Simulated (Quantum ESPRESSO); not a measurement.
# Energy and gap at +3 % biaxial strain: Cl-SiSi-Cl chair, 1 layer

Method. Quantum ESPRESSO 7.5 driven by ASE, PBE, GBRV ultrasoft, ESM (bc1); atomic heights clamped; cell area 13.466 Å² at zero strain.

| strain (%) | energy (meV a cell) | gap on the mesh (eV) |
| --- | --- | --- |
| −3 | 65.94 | 1.244 |
| −1.5 | 15.87 | 1.278 |
| 0 | 0.00 | 1.281 |
| +1.5 | 13.68 | 1.249 |

To predict: What are energy and gap at +3 %, and how stiff is the sheet?

**Worked estimate.** About zero, E'' = (15.87 + 13.68 − 2 × 0.00)/1.5² = 13.13 meV per %² and E' = (13.68 − 15.87)/3 = −0.73 meV per %. With E = A K ε², where K = (C11 + C22)/2 + C12 (C11 + C12 for a hexagonal sheet), K = 13.13 × 10/(2 × 13.466) × 16.02 = 78 N/m. The parabola gives E(+3 %) = 0.00 + 3 × (−0.73) + 4.5 × 13.13 = 56.9 meV. Continuing the last slope, the gap is 2 × 1.249 − 1.281 = 1.217 eV.

**Check.** E = 52.7 meV and the gap 1.180 eV. The parabola misses by +4.2 meV, too high, since bonds soften under tension. The gap's line misses by +0.037 eV: the gap is not linear in strain.

Caveats: Clamped heights stiffen sheets with several planes. Semilocal gap, no spin-orbit coupling.

The run (Quantum ESPRESSO, whole script of 5 runs, PBE, SiCl, k-mesh 12×12×1, cutoff 40 Ry) took 4 min on 2 MPI ranks of AMD EPYC 9R45 (Zen 5), shared host.
